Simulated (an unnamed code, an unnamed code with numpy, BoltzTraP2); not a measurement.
# Band extrema and thermoelectric coefficients of LuGaN2 (invented, CuAu-ordered zincblende type), part 2 of 3

Wanted: the gap, valleys, effective masses and constant-relaxation-time transport of LuGaN2 (invented, CuAu-ordered zincblende type).

unnamed code; DFT PBEsol, scalar-relativistic, plane waves, PAW.

So far, gap on the ground-state mesh (eV): step 2 (a first look on a coarse mesh) 0.346; step 3 (relaxing cell and atoms) 1.02; step 4 (relaxing cell and atoms, k-mesh 8×8×6, smearing width 0.02 eV) 1.01; step 7 (k-mesh 8×8×6, smearing width 0.01 eV, other band count) 1.01.

### 8. Boltzmann transport at constant relaxation time

The bands are interpolated by star functions and summed on a fine mesh. With rigid bands and one relaxation time τ, the Seebeck coefficient is free of τ and the conductivities scale with it.

This step: DFT PBEsol, scalar-relativistic, plane waves, PAW (unnamed code with numpy post-processing).

This step gave:

* hole density-of-states mass at 300 K: 1.91 m_e, all valleys
* electron density-of-states mass at 300 K: 0.236 m_e, all valleys; rough where light
* gap used: 1.012 eV

Rigid bands, constant relaxation time; rows that the mesh does not resolve are left out; y agrees with x. Transport, by row, the first 40 of 46 rows:

```
T (K)  doping (cm^-3, + holes)  mu - E_VBM (eV)  S x (uV/K)  S z (uV/K)  sigma/tau x (1/(Ω m s))  sigma/tau z (1/(Ω m s))  kappa_e/tau x (W/(m K s))  kappa_e/tau z (W/(m K s))  S² sigma/tau x (W/(m K² s))  S² sigma/tau z (W/(m K² s))  R_H, B along z (cm³/C)  Lorenz number (1e-8 V²/K²)  conductivity mass (m_e)  minority/majority carriers  mean S with tau ~ 1/DOS (uV/K)
  300                 -1.00e21            2.011       -11.3       -12.9                  5.77e19                  6.29e19                    4.23e14                    4.64e14                       7.36e9                      1.05e10                -0.00354                        2.45                    0.474                    1.10e-35                            -1.8
  300                 -3.00e20             1.56       -18.3       -22.4                  2.43e19                  2.20e19                    1.77e14                    1.61e14                       8.14e9                      1.10e10                 -0.0179                        2.43                     0.36                    1.40e-27                            -6.9
  300                 -1.00e20            1.305       -35.1       -38.4                  1.01e19                  8.10e18                    7.19e13                    5.78e13                      1.24e10                      1.19e10                 -0.0601                        2.37                    0.298                    7.90e-23                           -17.1
  300                 -3.00e19            1.149       -72.8       -76.1                  3.48e18                  2.58e18                    2.33e13                    1.76e13                      1.84e10                      1.50e10                  -0.207                        2.24                    0.266                    1.10e-19                           -45.6
  300                 -3.00e18            1.022      -218.3      -221.7                  3.82e17                  2.72e17                    2.19e12                    1.59e12                      1.82e10                      1.33e10                   -2.08                        1.92                    0.245                    1.50e-16                          -174.7
  300                 -1.00e18           0.9877      -307.4      -310.7                  1.29e17                  9.09e16                    7.17e11                    5.20e11                      1.22e10                       8.78e9                   -6.25                        1.87                    0.243                    1.70e-15                          -261.7
  300                 -1.00e17           0.9254      -503.2      -506.5                  1.29e16                  9.11e15                    7.11e10                    5.15e10                       3.27e9                       2.34e9                   -62.5                        1.85                    0.242                    1.90e-13                          -456.3
  300                  1.00e17           0.1679       776.7       782.6                  9.94e14                  2.89e15                     6.19e9                    1.78e10                       6.00e8                       1.77e9                    63.7                        2.06                     1.73                    1.90e-13                           719.4
  300                  1.00e18           0.1083       578.5       584.4                  9.94e15                  2.89e16                    6.19e10                    1.78e11                       3.32e9                       9.86e9                    6.37                        2.06                     1.73                    1.90e-15                           521.2
  300                  3.00e18           0.0796       484.1         490                  2.98e16                  8.66e16                    1.86e11                    5.34e11                       6.98e9                      2.08e10                    2.13                        2.07                     1.73                    2.10e-16                           426.9
  300                  1.00e19           0.0476       381.5       387.3                  9.90e16                  2.89e17                    6.23e11                    1.79e12                      1.44e10                      4.33e10                   0.638                        2.08                     1.74                    1.80e-17                           324.5
  300                  3.00e19           0.0166       290.1       295.5                  2.95e17                  8.65e17                    1.89e12                    5.43e12                      2.48e10                      7.55e10                   0.213                        2.11                     1.74                    1.80e-18                           233.5
  300                  1.00e20          -0.0232       197.5       201.5                  9.63e17                  2.87e18                    6.54e12                    1.87e13                      3.76e10                      1.16e11                  0.0643                        2.21                     1.76                    1.20e-19                             141
  300                  3.00e20          -0.0732       132.3       131.6                  2.77e18                  8.45e18                    2.09e13                    5.91e13                      4.84e10                      1.46e11                  0.0221                        2.41                     1.81                    5.60e-21                            70.5
  300                  1.00e21          -0.1547        94.4        84.6                  9.10e18                  2.66e19                    6.72e13                    1.90e14                      8.11e10                      1.90e11                 0.00771                        2.41                     1.89                    7.30e-23                            31.8
  600                 -1.00e21            2.006       -23.2       -27.4                  5.76e19                  6.29e19                    8.49e14                    9.23e14                      3.09e10                      4.72e10                -0.00358                        2.45                    0.475                    3.20e-18                            -1.4
  600                 -3.00e20            1.554       -37.5       -44.4                  2.40e19                  2.19e19                    3.42e14                    3.16e14                      3.37e10                      4.31e10                 -0.0179                        2.38                    0.362                    6.70e-14                           -12.6
  600                 -1.00e20            1.296       -69.4       -76.1                  9.89e18                  8.00e18                    1.32e14                    1.10e14                      4.76e10                      4.64e10                   -0.06                        2.25                    0.304                    2.90e-11                           -36.7
  600                 -3.00e19            1.132      -131.7        -138                  3.34e18                  2.54e18                    4.07e13                    3.21e13                      5.80e10                      4.84e10                  -0.206                        2.05                    0.275                     2.30e-9                           -89.7
  600                 -1.00e19            1.039      -209.3      -215.3                  1.17e18                  8.66e17                    1.33e13                    1.03e13                      5.12e10                      4.01e10                  -0.623                        1.93                    0.264                     4.20e-8                          -162.2
  600                 -3.00e18           0.9636      -306.1        -312                  3.57e17                  2.62e17                    3.95e12                    3.05e12                      3.35e10                      2.55e10                   -2.08                        1.87                     0.26                     6.00e-7                          -256.5
  600                 -1.00e18           0.9028      -398.6      -404.6                  1.20e17                  8.77e16                    1.31e12                    1.01e12                      1.90e10                      1.44e10                   -6.25                        1.85                    0.258                     5.80e-6                          -348.3
  600                 -1.00e17            0.782      -595.9      -601.6                  1.20e16                  8.79e15                    1.32e11                    1.05e11                       4.27e9                       3.18e9                   -62.5                        1.88                    0.258                     6.00e-4                          -545.3
  600                  1.00e17           0.3986       892.4       897.3                  9.44e14                  2.73e15                    3.37e10                    5.05e10                       7.51e8                       2.20e9                    63.8                        4.26                     1.83                     6.00e-4                             602
  600                  1.00e18           0.2796       710.4       703.1                  9.36e15                  2.72e16                    1.40e11                    3.60e11                       4.72e9                      1.35e10                     7.1                        2.32                     1.84                     6.00e-6                           614.9
  600                  3.00e18           0.2226       616.1       608.6                  2.81e16                  8.16e16                    4.13e11                    1.07e12                      1.07e10                      3.02e10                    2.37                         2.3                     1.84                     6.70e-7                           522.5
  600                  1.00e19           0.1599       512.9       505.3                  9.35e16                  2.72e17                    1.38e12                    3.58e12                      2.46e10                      6.94e10                   0.712                         2.3                     1.84                     6.00e-8                           419.5
  600                  3.00e19           0.1017       419.7       411.9                  2.80e17                  8.15e17                    4.12e12                    1.07e13                      4.93e10                      1.38e11                   0.238                         2.3                     1.84                     6.50e-9                           326.2
  600                  1.00e20           0.0349       321.1       312.3                  9.29e17                  2.70e18                    1.37e13                    3.57e13                      9.58e10                      2.63e11                  0.0721                        2.31                     1.85                    5.30e-10                             227
  600                  3.00e20          -0.0339       239.2       228.4                  2.76e18                  7.98e18                    4.04e13                    1.06e14                      1.58e11                      4.16e11                  0.0247                         2.3                     1.88                    4.70e-11                           144.8
  600                  1.00e21          -0.1292       164.5       151.4                  9.15e18                  2.54e19                    1.27e14                    3.32e14                      2.48e11                      5.82e11                 0.00797                        2.23                     1.93                    2.20e-12                            78.6
  900                 -3.00e20            1.542       -56.5       -66.4                  2.36e19                  2.17e19                    4.91e14                    4.62e14                      7.56e10                      9.57e10                 -0.0178                        2.32                    0.367                     3.80e-9                           -20.3
  900                 -1.00e20            1.279      -100.8      -110.4                  9.58e18                  7.88e18                    1.82e14                    1.57e14                      9.73e10                      9.61e10                 -0.0597                        2.14                    0.313                     3.40e-7                           -57.8
  900                 -3.00e19            1.101      -176.2      -185.3                  3.18e18                  2.48e18                    5.53e13                    4.60e13                      9.89e10                      8.51e10                  -0.205                        1.96                    0.287                     1.10e-5                          -126.9
  900                 -1.00e19           0.9878      -260.6      -269.3                  1.10e18                  8.41e17                    1.83e13                    1.51e13                      7.48e10                      6.10e10                   -0.62                        1.89                    0.278                     1.50e-4                          -208.5
  900                 -3.00e18           0.8841        -360        -368                  3.36e17                  2.55e17                    5.60e12                    4.80e12                      4.35e10                      3.45e10                   -2.07                        1.92                    0.274                      0.0019                          -306.9
  900                 -1.00e18           0.7971      -450.3      -453.2                  1.14e17                  8.68e16                    2.21e12                    2.49e12                      2.32e10                      1.78e10                    -6.1                        2.43                    0.273                       0.017                          -398.6
  900                 -1.00e17           0.6665      -536.2      -407.7                  2.24e16                  1.86e16                    2.20e12                    4.89e12                       6.45e9                       3.10e9                   -29.9                        16.3                        -                        0.48                          -538.8
  900                  1.00e17           0.6094      -429.2       -63.8                  1.21e16                  1.26e16                    3.60e12                    6.96e12                       2.23e9                     51400000                   -48.6                        42.7                        -                        0.48                          -592.5
  900                  1.00e18           0.4801       509.6       685.9                  1.12e16                  2.70e16                    3.89e12                    3.64e12                       2.91e9                      1.27e10                   -5.73                        25.7                     1.74                       0.017                          -467.3
```

Mean of the diagonal. The Seebeck coefficient by p-type doping:

```
p-type doping (cm^-3)  300 K (μV/K)  600 K (μV/K)  900 K (μV/K)
               1.0e17           779           894          -307
               1.0e18           580           708           568
               3.0e18           486           614           660
               1.0e19           383           510           583
               3.0e19           292           417           491
               1.0e20           199           318           390
               3.0e20           132           236           300
               1.0e21          91.1           160           210
```

The density of states has structure finer than the step of the table below, so its rows give means over 0.1 eV, whole bins alone (the curve runs from -1.5 to 2.5 eV). Peaks (eV: height): -1.40: 6.80, -1.14: 7.08, -0.96: 7.64, -0.78: 4.97.

Table of density of states by energy, zero at the valence-band maximum; means over each step:

energy (eV), density of states (states/eV/cell) and a bar:
```
     -1.4       5.89 ###########################
     -1.3       4.32 ####################
     -1.2       4.73 #####################
     -1.1       6.07 ###########################
     -1.0       6.63 ##############################
     -0.9       4.02 ##################
     -0.8       4.16 ###################
     -0.7       4.86 ######################
     -0.6       4.14 ###################
     -0.5       2.79 #############
     -0.4       2.06 #########
     -0.3       1.49 #######
     -0.2       0.95 ####
     -0.1       0.38 ##
      0.0       0.07 
      0.1       0.00 
      0.2       0.00 
      0.3       0.00 
      0.4       0.00 
      0.5       0.00 
      0.6       0.00 
      0.7       0.00 
      0.8       0.00 
      0.9       0.00 
      1.0       0.00 
      1.1       0.01 
      1.2       0.02 
      1.3       0.03 
      1.4       0.04 
      1.5       0.05 
      1.6       0.06 
      1.7       0.07 
      1.8       0.09 
      1.9       0.10 
      2.0       0.12 #
      2.1       0.13 #
      2.2       0.17 #
      2.3       0.21 #
      2.4       0.25 #
```

The hot, lightly doped rows show conduction by both carriers. Its onset is set by the gap, which a semilocal level does not get right.

Settings: bands on 18×18×12 points, 2390 star functions (5 a point), sums on 99×99×70; no shift of the gap.

The thermal density-of-states mass of electrons, 0.24 mₑ, agrees with 0.23 mₑ from the curvature and the valley count.

Measured cost of this study's runs, whether or not they are used above (unnamed code, PBEsol, LuGaN2, 4 atoms, cutoff 420 eV), all on 2 threads of AMD EPYC 7R43 (Zen 3), shared host:

| run | k-mesh | dense mesh | runs | wall time |
| --- | --- | --- | --- | --- |
| SCF | 6×6×4 | – | 1 | 5 s |
| cell relaxation | 6×6×4 | – | 1 | 45 s |
| cell relaxation | 8×8×6 | – | 2 | 19 to 33 s each |
| SCF, dense-mesh levels and bands, from a saved state | 8×8×6 | 18×18×12 | 1 | 44 s |
| SCF and states at listed k-points, from a saved state | 8×8×6 | – | 1 | 22 s |

(Continued in part 3 of 3.)

[Launcher and loader lines and one remark on files are left out of these logs.]

[Logs are printed without paths, hosts, clocks, repeated set-up lines and the standing remarks that a program may print on its own settings, such as how far it seeks lower states.]

[Hosts, paths, dates, database ids (printed as entryN), source tags and the programs' standing remarks are cut or masked in the printed files.]
